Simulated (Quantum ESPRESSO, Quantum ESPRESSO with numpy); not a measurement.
# Band extrema and thermoelectric coefficients of NaTlCl2 (invented, CuAu-ordered zincblende type), part 7 of 8

How do electrons and holes move in NaTlCl2 (invented, CuAu-ordered zincblende type)? Find the band edges, their curvature and the transport coefficients against doping.

Quantum ESPRESSO 7.5; DFT LDA, scalar-relativistic, plane waves, GBRV ultrasoft pseudopotentials.

So far. Step 4 (Ground state): At this level the gap is 2.91 eV on the k-mesh of the self-consistent run, which can miss the band edges. Step 6 (Bands along a path): On this path the gap is indirect, 2.91 eV, with the valence top at A and the conduction bottom at Z. The least direct gap is 3.38 eV. The relaxed cell has a = 4.550, c = 6.444 Å (conventional setting).

## Step 9: Effective masses

Central differences along 13 directions give the curvature at each extremum. Two step lengths are used, which the caption names.

The input, bands.in:

```
&control
  verbosity = 'high'
   calculation = 'bands'
   prefix = 'x'
   outdir = './tmp'
   pseudo_dir = './pseudo'
/
&system
  nbnd = 28
   ibrav = 0
   nat = 4
   ntyp = 3
   ecutwfc = 45.0
   ecutrho = 270.0
   occupations = 'fixed'
/
&electrons
  diago_full_acc = .true.
  diago_thr_init = 1.0d-9
   conv_thr = 1.0d-12
   mixing_beta = 0.7
   electron_maxstep = 100
/
ATOMIC_SPECIES
 Na     22.9898  Na.upf
 Tl    204.3800  Tl.upf
 Cl     35.4500  Cl.upf
CELL_PARAMETERS angstrom
     4.550387703    0.000000000    0.000000000
     0.000000000    4.550387703    0.000000000
     0.000000000    0.000000000    6.443850544
ATOMIC_POSITIONS crystal
 Na     0.000000000   0.000000000   0.000000000
 Tl     0.500000000   0.500000000   0.500000000
 Cl     0.000000000   0.500000000   0.205896582
 Cl     0.500000000   0.000000000   0.794103418
K_POINTS crystal
 212
   0.000000000  0.000000000 -0.500000000 1
   0.028968668  0.000000000 -0.500000000 1
   0.000000000  0.028968668 -0.500000000 1
   0.000000000  0.000000000 -0.458977173 1
   0.020483941  0.020483941 -0.500000000 1
   0.020483941 -0.020483941 -0.500000000 1
   0.020483941  0.000000000 -0.470992481 1
   0.020483941  0.000000000 -0.529007519 1
      [... 204 more points cut here ...]
```

The run is started by

```sh
> OMP_NUM_THREADS=1 mpirun -n 4 pw.x -nk 4 -in bands.in > bands.out
```

The log of the run:

```text
[banner, memory and clock lines left out]
Program PWSCF v.7.5

     Atomic positions and unit cell read from directory:
     ./tmp/x.save/

     Message from routine setup:
     using ibrav=0 with symmetry is DISCOURAGED, use correct ibrav instead

     G-vector sticks info

     bravais-lattice index     =            0
     lattice parameter (alat)  =       8.5990  a.u.
     unit-cell volume          =     900.4070 (a.u.)^3
     number of atoms/cell      =            4
     number of atomic types    =            3
     number of electrons       =        36.00
     number of Kohn-Sham states=           28
     kinetic-energy cutoff     =      45.0000  Ry
     charge density cutoff     =     270.0000  Ry
     Exchange-correlation=  SLA  PZ   NOGX NOGC
                           (   1   1   0   0   0   0   0)

     celldm(1)=   8.598987  celldm(2)=   0.000000  celldm(3)=   0.000000
     celldm(4)=   0.000000  celldm(5)=   0.000000  celldm(6)=   0.000000

     crystal axes: (cart. coord. in units of alat)
               a(1) = (   1.000000   0.000000   0.000000 )
               a(2) = (   0.000000   1.000000   0.000000 )
               a(3) = (   0.000000   0.000000   1.416110 )

     reciprocal axes: (cart. coord. in units 2 pi/alat)
               b(1) = (  1.000000  0.000000  0.000000 )
               b(2) = (  0.000000  1.000000  0.000000 )
               b(3) = (  0.000000  0.000000  0.706160 )

     PseudoPot. # 1 for Na read from file:
     ./pseudo/Na.upf
     Pseudo is Ultrasoft, Zval =  9.0
     Using radial grid of  819 points,  5 beta functions with:
                l(1) =   0
                l(2) =   0
                l(3) =   1
                l(4) =   1
                l(5) =   2
     Q(r) pseudized with  8 coefficients,  rinner =    1.250   1.250   1.250
                                                       1.250   1.250

     PseudoPot. # 2 for Tl read from file:
     ./pseudo/Tl.upf
     Pseudo is Ultrasoft + core correction, Zval = 13.0
     Using radial grid of  899 points,  6 beta functions with:
                l(1) =   0
                l(2) =   0
                l(3) =   1
                l(4) =   1
                l(5) =   2
                l(6) =   2
     Q(r) pseudized with  6 coefficients,  rinner =    1.100   1.100   1.100
                                                       1.100   1.100

     PseudoPot. # 3 for Cl read from file:
     ./pseudo/Cl.upf
     Pseudo is Ultrasoft + core correction, Zval =  7.0
     Using radial grid of  909 points,  6 beta functions with:
                l(1) =   0
                l(2) =   0
                l(3) =   1
                l(4) =   1
                l(5) =   2
                l(6) =   2
     Q(r) pseudized with  8 coefficients,  rinner =    1.300   1.300   1.300
                                                       1.300   1.300

     atomic species   valence    mass     pseudopotential
     Na                9.00    22.98980     Na( 1.00)
     Tl               13.00   204.38000     Tl( 1.00)
     Cl                7.00    35.45000     Cl( 1.00)

      8 Sym. Ops. (no inversion) found

   Cartesian axes

     site n.     atom                  positions (alat units)
         1        Na     tau(   1) = (   0.0000000   0.0000000   0.0000000  )
         2        Tl     tau(   2) = (   0.5000000   0.5000000   0.7080551  )
         3        Cl     tau(   3) = (   0.0000000   0.5000000   0.2915723  )
         4        Cl     tau(   4) = (   0.5000000   0.0000000   1.1245380  )

   Crystallographic axes

     site n.     atom                  positions (cryst. coord.)
         1        Na     tau(   1) = (  0.0000000  0.0000000  0.0000000  )
         2        Tl     tau(   2) = (  0.5000000  0.5000000  0.5000000  )
         3        Cl     tau(   3) = (  0.0000000  0.5000000  0.2058966  )
         4        Cl     tau(   4) = (  0.5000000  0.0000000  0.7941034  )

     number of k points=   212
                       cart. coord. in units 2pi/alat
        k(    1) = (   0.0000000   0.0000000  -0.3530799), wk =   0.0094340
        k(    2) = (   0.0289687   0.0000000  -0.3530799), wk =   0.0094340
        k(    3) = (   0.0000000   0.0289687  -0.3530799), wk =   0.0094340
        k(    4) = (   0.0000000   0.0000000  -0.3241112), wk =   0.0094340
        k(    5) = (   0.0204839   0.0204839  -0.3530799), wk =   0.0094340
        k(    6) = (   0.0204839  -0.0204839  -0.3530799), wk =   0.0094340
        [...]

                       cryst. coord.
        k(    1) = (   0.0000000   0.0000000  -0.5000000), wk =   0.0094340
        k(    2) = (   0.0289687   0.0000000  -0.5000000), wk =   0.0094340
        k(    3) = (   0.0000000   0.0289687  -0.5000000), wk =   0.0094340
        k(    4) = (   0.0000000   0.0000000  -0.4589772), wk =   0.0094340
        k(    5) = (   0.0204839   0.0204839  -0.5000000), wk =   0.0094340
        k(    6) = (   0.0204839  -0.0204839  -0.5000000), wk =   0.0094340
        [...]

     Dense  grid:    67475 G-vectors     FFT dimensions: (  45,  45,  64)

     Smooth grid:    36629 G-vectors     FFT dimensions: (  40,  40,  54)

     Dynamical RAM for                 wfc:       1.96 MB

     Dynamical RAM for     wfc (w. buffer):       1.96 MB

     Dynamical RAM for           str. fact:       3.09 MB

     Dynamical RAM for           local pot:       0.00 MB

     Dynamical RAM for          nlocal pot:       4.69 MB

     Dynamical RAM for                qrad:       3.96 MB

     Dynamical RAM for          rho,v,vnew:       6.06 MB

     Dynamical RAM for           G-vectors:       4.14 MB

     Dynamical RAM for          h,s,v(r/c):       0.14 MB

     Dynamical RAM for          <psi|beta>:       0.03 MB

     Dynamical RAM for                 psi:       3.92 MB

     Dynamical RAM for                hpsi:       3.92 MB

     Dynamical RAM for                spsi:       3.92 MB

     Dynamical RAM for      wfcinit/wfcrot:       3.94 MB

     Dynamical RAM for           addusdens:      49.16 MB

     The potential is recalculated from file :
     ./tmp/x.save/charge-density

     negative rho (up, down):  7.511E-02 0.000E+00
     Starting wfcs are   22 randomized atomic wfcs +    6 random wfcs

     Band Structure Calculation
     Davidson diagonalization with overlap

     Computing kpt #:     1  of    53 on this pool

     Computing kpt #:     2  of    53 on this pool

     Computing kpt #:     3  of    53 on this pool

     Computing kpt #:     4  of    53 on this pool

     Computing kpt #:     5  of    53 on this pool

     Computing kpt #:     6  of    53 on this pool

     Computing kpt #:     7  of    53 on this pool

     Computing kpt #:     8  of    53 on this pool

     Computing kpt #:     9  of    53 on this pool

     Computing kpt #:    10  of    53 on this pool

     Computing kpt #:    11  of    53 on this pool

     Computing kpt #:    12  of    53 on this pool

     Computing kpt #:    13  of    53 on this pool

     Computing kpt #:    14  of    53 on this pool

     Computing kpt #:    15  of    53 on this pool

     Computing kpt #:    16  of    53 on this pool

[...]
Computing kpt #:    46  of    53 on this pool

     Computing kpt #:    47  of    53 on this pool

     Computing kpt #:    48  of    53 on this pool

     Computing kpt #:    49  of    53 on this pool

     Computing kpt #:    50  of    53 on this pool

     Computing kpt #:    51  of    53 on this pool

     Computing kpt #:    52  of    53 on this pool

     Computing kpt #:    53  of    53 on this pool

     ethr =  1.00E-09,  avg # of iterations = 78.6

     End of band structure calculation

          k = 0.0000 0.0000-0.3531 (  4586 PWs)   bands (ev):

   -48.0748 -20.6058 -20.5839 -20.5839 -12.1677 -12.0825  -8.0944  -8.0802
    -8.0802  -8.0538  -8.0383  -3.1595  -0.7302  -0.4300  -0.4300  -0.3398
    -0.3398   1.0942   4.4730   7.0301   7.0301   7.2115   8.0213   9.0672
    10.1140  11.2416  11.2416  12.3228

          k = 0.0290 0.0000-0.3531 (  4576 PWs)   bands (ev):

   -48.0748 -20.6058 -20.5840 -20.5839 -12.1672 -12.0823  -8.0951  -8.0801
    -8.0787  -8.0539  -8.0381  -3.1603  -0.7351  -0.4306  -0.4293  -0.3427
    -0.3393   1.0938   4.4861   6.9283   7.0297   7.3034   8.0263   9.0760
    10.1331  11.2267  11.2324  12.3154

          k = 0.0000 0.0290-0.3531 (  4576 PWs)   bands (ev):

   -48.0748 -20.6058 -20.5840 -20.5839 -12.1672 -12.0823  -8.0951  -8.0801
    -8.0787  -8.0539  -8.0381  -3.1603  -0.7351  -0.4306  -0.4293  -0.3427
    -0.3393   1.0938   4.4861   6.9283   7.0297   7.3034   8.0263   9.0760
    10.1331  11.2267  11.2324  12.3154

          k = 0.0000 0.0000-0.3241 (  4574 PWs)   bands (ev):

   -48.0748 -20.6058 -20.5839 -20.5839 -12.1690 -12.0811  -8.0943  -8.0801
    -8.0801  -8.0538  -8.0383  -3.1595  -0.7256  -0.4410  -0.4410  -0.3285
    -0.3285   1.0829   4.4846   7.0298   7.0298   7.1862   8.0447   9.0521
    10.1558  11.2482  11.2482  12.3196

     [... levels at further points cut ...]
          k = 0.1659-0.5335-0.0335 (  4584 PWs)   bands (ev):

   -48.0747 -20.6038 -20.5922 -20.5856 -12.0859 -12.0681  -8.0883  -8.0753
    -8.0590  -8.0057  -8.0050  -3.1821  -1.0035  -0.8760  -0.6956  -0.4474
    -0.3970   1.2814   4.8794   6.1143   6.7129   8.3924   8.9924   9.2090
    10.1809  10.4226  10.7529  12.2284

     XML data file, pseudopotentials, collected wavefunctions
```

Elapsed: 96 s, on 4 MPI ranks of Intel Xeon Platinum 8375C at 2.90GHz (Ice Lake), shared host; peak memory 0.12 GiB; 6.4 min of CPU time.

Numbers from this step:

| Property | Result |
| --- | --- |
| gap | 2.909 eV |
| least direct gap at the extrema | 3.379 eV |

Principal masses from central differences at 0.008 and 0.03 1/Å; none where several bands meet, where no mass tensor could be fitted or where the gap at the point is too small for a parabola; 0.04 and 0.08 1/Å away from Γ, extrapolated to zero step, since the plane-wave count jumps with k. Band extrema:

| band | point | k1 | k2 | k3 | valleys in the zone | degeneracy | E - E_VBM (eV) | direct gap there (eV) | m1 (m_e) | m2 (m_e) | m3 (m_e) | DOS mass of one valley (m_e) | conductivity mass (m_e) | non-parabolicity (1/eV) |
| --- | --- | --- | --- | --- | --- | --- | --- | --- | --- | --- | --- | --- | --- | --- |
| conduction | Z | 0 | 0 | 0.5 | 1 | 1 | 2.909 | 3.379 | 0.465 | 0.465 | 0.522 | 0.483 | 0.483 | - |
| conduction | M | -0.5 | -0.5 | 0 | 1 | 2 | 3.174 | 3.613 | - | - | - | - | - | - |
| valence | A | -0.5 | -0.5 | 0.5 | 1 | 1 | 0 | 3.898 | 0.971 | 1.51 | 1.51 | 1.3 | 1.27 | - |
| valence | (0.13,-0.5,0) | 0.1325 | -0.5 | 0 | 4 | 1 | -0.272 | 3.584 | 1.19 | 1.88 | 4.74 | 2.19 | 1.89 | - |

Cartesian directions of the cell. Directional masses, by row:

| band | point | branch from the edge | offset from the edge (eV) | m along 100 (m_e) | m along 010 (m_e) | m along 001 (m_e) | m along 110 (m_e) | m along 101 (m_e) | m along 011 (m_e) | m along 111 (m_e) |
| --- | --- | --- | --- | --- | --- | --- | --- | --- | --- | --- |
| conduction | Z | 1 | 0 | 0.465 | 0.465 | 0.522 | 0.465 | 0.492 | 0.492 | 0.483 |
| conduction | M | 1 | 0 | 3.44 | 3.44 | 0.636 | 1.55 | 1.07 | 1.07 | 1.05 |
| conduction | M | 2 | 0 | 0.538 | 0.538 | 0.636 | 0.664 | 0.583 | 0.583 | 0.654 |
| valence | A | 1 | 0 | 1.51 | 1.51 | 0.971 | 1.51 | 1.18 | 1.18 | 1.27 |
| valence | (0.13,-0.5,0) | 1 | 0 | 4.74 | 1.88 | 1.19 | 2.69 | 1.9 | 1.46 | 1.89 |

The refined gap is 2.909 eV, within a few meV of the value on the ground-state mesh. Spin–orbit coupling is left out, and with these heavy atoms it can move the edges and change the masses.

## Step 10: Boltzmann transport at constant relaxation time

Boltzmann transport with one relaxation time: doping only moves the chemical potential, and τ drops out of the Seebeck and Hall coefficients.

This step: DFT LDA, scalar-relativistic, plane waves, GBRV ultrasoft pseudopotentials (Quantum ESPRESSO with numpy post-processing).

This step gave:

| Item | Value |
| --- | --- |
| hole density-of-states mass at 300 K | 1.37 m_e, all valleys |
| electron density-of-states mass at 300 K | 0.492 m_e, all valleys; rough where light |
| gap used | 2.909 eV |

[end of part 7 of 8]

[Launcher and loader lines and one remark on files are left out of these logs.]

[Logs are printed without paths, hosts, clocks, repeated set-up lines and the standing remarks that a program may print on its own settings, such as how far it seeks lower states.]

[Hosts, paths, dates, database ids (printed as entryN), source tags and the programs' standing remarks are cut or masked in the printed files.]
